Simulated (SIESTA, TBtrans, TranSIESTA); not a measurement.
# 1 layer of Ir in Al(100), on the host's in-plane sites: electron transport, first of a series, part 4 of 4

Aim: the trend of the conductance over a series that starts from 1 layer of Ir in Al(100), on the host's in-plane sites. The current runs along the third cell vector; the first and last atoms are layers of the leads.

SIESTA 5.4.2, TranSIESTA 5.4.2 and TBtrans 5.4.2; LDA, numerical atomic orbitals (DZP), PseudoDojo norm-conserving files converted to PSML; Green functions with half-infinite leads (the session's first sound run).

So far, transmission at the Fermi level: step 4 (T(E) at 0 V, 14 atoms, case layers 1) 0.799; step 6 (2 layers of Ir in Al(100), on the host's in-plane sites, case …) 0.336; step 8 (16 atoms, case layers 3) 0.441; step 10 (16 atoms, case layers 4) 0.487; step 12 (18 atoms, case layers 5) 0.422.

**14. T(E) at 0 V, 18 atoms, case layers 6**

This step: LDA, numerical atomic orbitals (DZP), PseudoDojo norm-conserving files converted to PSML; open system by non-equilibrium Green functions (TBtrans 5.4.2).

The input, TBT.fdf:

```
TS.Voltage 0 eV
%block TBT.k
  18 0 0 0.0
  0 18 0 0.0
  0 0 1 0.0
%endblock TBT.k
%block TBT.Contour.line
  from -1.02 eV to 1.02 eV
  delta 0.04 eV
  method mid-rule
%endblock TBT.Contour.line
TBT.T.Bulk true
TBT.DOS.Gf true
TBT.T.Eig 0
TBT.Elecs.Eta 0.0001 eV
%include DEV.fdf
```

Launch:

```bash
OMP_NUM_THREADS=1 mpirun -n 8 tbtrans TBT.fdf > s5.tbt0.out
```

Output:

```text
[set-up: chosen lines alone; mixer, timer, moment and ruler lines and repeats of a warning are left out throughout]
                           *  WELCOME TO TBtrans  *
reinit: Reading from file TBT.fdf
reinit: System Label: DEV
tbt: Number of transport k-points = 164
tbt: Electronic temperature (reference)             =  300.0000 K
tbt: No applied bias
tbt:           >> Electrodes <<
tbt: >> Left
tbt:   Chemical shift                               =    0.000000 eV
tbt:   Electronic temperature                       =  300.000000 K
[...]
tbt:   Electronic temperature                       =  300.000000 K
tbt:   Electrode self-energy imaginary Eta          =  0.1000E-03 eV
ts:              >> TBtrans contour <<
 Left principal cell is perfect!
 Right principal cell is perfect!
Region (10): [A]-device
  [ 5 -- 14 ]
  [ 1 -- 4 ]
  [ 5 -- 8 ]
  [ 15 -- 18 ]
  [ 11 -- 14 ]
Region (3): [TRI] device region
tbt: [memory] sum of electrode and sparse: 12.621 MB
tbt: Estimated file size of DEV.TBT.nc: 8.720 MB
[...]
Currents (ensure entire Fermi function window):
Left -> Right, V [V] / I [A]:  0.00000     V /  0.00000     A
Left -> Right, V [V] / P [W]:  0.00000     V /  0.00000     W
```

It took 26 s on 8 MPI ranks of Arm Neoverse V2, shared host; peak memory 0.4 GiB.

One spin. Table of transmission by energy, zero at the Fermi level:

energy (eV), transmission and a bar from the least value:
```
   -1.000      0.367 #######
   -0.960      0.396 #########
   -0.880      0.377 #######
   -0.840      0.395 #########
   -0.800      0.420 ###########
   -0.720      0.376 #######
   -0.680      0.366 ######
   -0.640      0.430 ############
   -0.560      0.314 ##
   -0.520      0.356 ######
   -0.440      0.334 ####
   -0.400      0.301 #
   -0.360      0.292 
   -0.280      0.336 ####
   -0.240      0.312 ##
   -0.200      0.345 #####
   -0.120      0.438 #############
   -0.080      0.422 ###########
   -0.040      0.382 ########
    0.000      0.380 ########
    0.040      0.431 ############
    0.080      0.429 ############
    0.120      0.430 ############
    0.160      0.483 #################
    0.200      0.431 ############
    0.240      0.436 #############
    0.280      0.458 ###############
    0.320      0.508 ###################
    0.360      0.475 ################
    0.400      0.494 ##################
    0.440      0.465 ###############
    0.520      0.397 #########
    0.560      0.400 #########
    0.640      0.432 ############
    0.680      0.469 ################
    0.720      0.508 ###################
    0.800      0.514 ###################
    0.840      0.520 ####################
    0.880      0.568 ########################
    0.960      0.598 ###########################
    1.000      0.635 ##############################
```

The conductance is 0.401 G0, 0.50 times that of the case layers 1. Per area that is a resistance of 0.00263 Ω µm², or 2.01 fΩ m² once the contact resistance of the lead's 1.702 channels (thermal mean) is taken off.

**15. The series together**

Results by setting:

```csv
case,conductance (G₀)
layers 1,0.7994
layers 2,0.3363
layers 3,0.4447
layers 4,0.4810
layers 5,0.4383
layers 6,0.4007
```

The runs together. Table of transmission by energy, zero at the Fermi level:

```csv
energy (eV),layers 1,layers 2,layers 3,layers 4,layers 5,layers 6
-1.000,0.867,0.307,0.575,0.369,0.396,0.367
-0.920,0.849,0.323,0.581,0.366,0.396,0.400
-0.800,0.840,0.273,0.570,0.392,0.414,0.420
-0.680,0.882,0.261,0.518,0.405,0.348,0.366
-0.600,0.884,0.254,0.506,0.424,0.412,0.339
-0.520,0.872,0.272,0.490,0.396,0.415,0.356
-0.400,0.818,0.334,0.435,0.397,0.396,0.301
-0.280,0.785,0.357,0.410,0.435,0.447,0.336
-0.200,0.795,0.293,0.387,0.475,0.497,0.345
-0.120,0.750,0.319,0.388,0.501,0.466,0.438
0.000,0.799,0.336,0.441,0.487,0.422,0.380
0.080,0.814,0.340,0.451,0.436,0.494,0.429
0.120,0.810,0.358,0.483,0.463,0.522,0.430
0.200,0.796,0.325,0.569,0.450,0.494,0.431
0.280,0.792,0.341,0.528,0.401,0.444,0.458
0.400,0.719,0.341,0.521,0.416,0.542,0.494
0.520,0.725,0.364,0.507,0.485,0.555,0.397
0.600,0.762,0.388,0.511,0.499,0.495,0.432
0.680,0.769,0.412,0.549,0.524,0.540,0.469
0.800,0.742,0.440,0.589,0.494,0.553,0.514
0.880,0.762,0.487,0.615,0.520,0.607,0.568
0.920,0.754,0.496,0.585,0.496,0.619,0.576
1.000,0.733,0.515,0.532,0.511,0.633,0.635
```

**16. Trend over the series**

This step: conductance over a series of junctions (SIESTA post-processed).

The members are gathered to read the trend.

Table of conductance by layers:

```csv
layers,"conductance (G0 = 2e²/h, a cell)"
1.00,0.799
2.00,0.336
3.00,0.445
4.00,0.481
5.00,0.438
6.00,0.401
```

**17. Results**

```
conductance, layers 1 : 0.799 G₀
conductance, layers 6 : 0.401 G₀
```

**Reading.** The conductance goes from 0.799 to 0.401 G0 as the number of layers goes from 1 to 6, not monotonically: its largest value, 0.799 G0, lies at 1 and its least, 0.336 G0, at 2. In the case layers 1 the junction passes 47 % of what the lead's channels allow. The geometry stands as built, unrelaxed; at zero bias the first case bears forces up to 2.0 eV/Å on atoms away from the electrode layers. In the case layers 5 T(E) doesn't run one way near the Fermi level; it lies from 0.42 to 0.49 within 0.08 eV. The transverse mesh and the energy step were not refined, so the conductance is not shown to be converged. TranSIESTA warns that the electrodes have fewer than the 20 k-points along the current that it recommends. The film keeps the host's in-plane lattice and layer stacking, a strained phase that need not be stable. Spin-orbit coupling is left out. Of the session's 22 records, 8 are not shown: repeated electrode runs and relaxations, cycles of the same form as earlier ones, some side tests of settings, or summaries that rest on unsound runs.

[Logs are printed without paths, hosts, clocks, repeated set-up lines and the standing remarks that a program may print on its own settings, such as how far it seeks lower states.]

[Hosts, paths, dates, database ids (printed as entryN), source tags and the programs' standing remarks are cut or masked in the printed files.]

[The hand estimate by Mott's formula is printed only where it lies within 25 % of the full integral.]
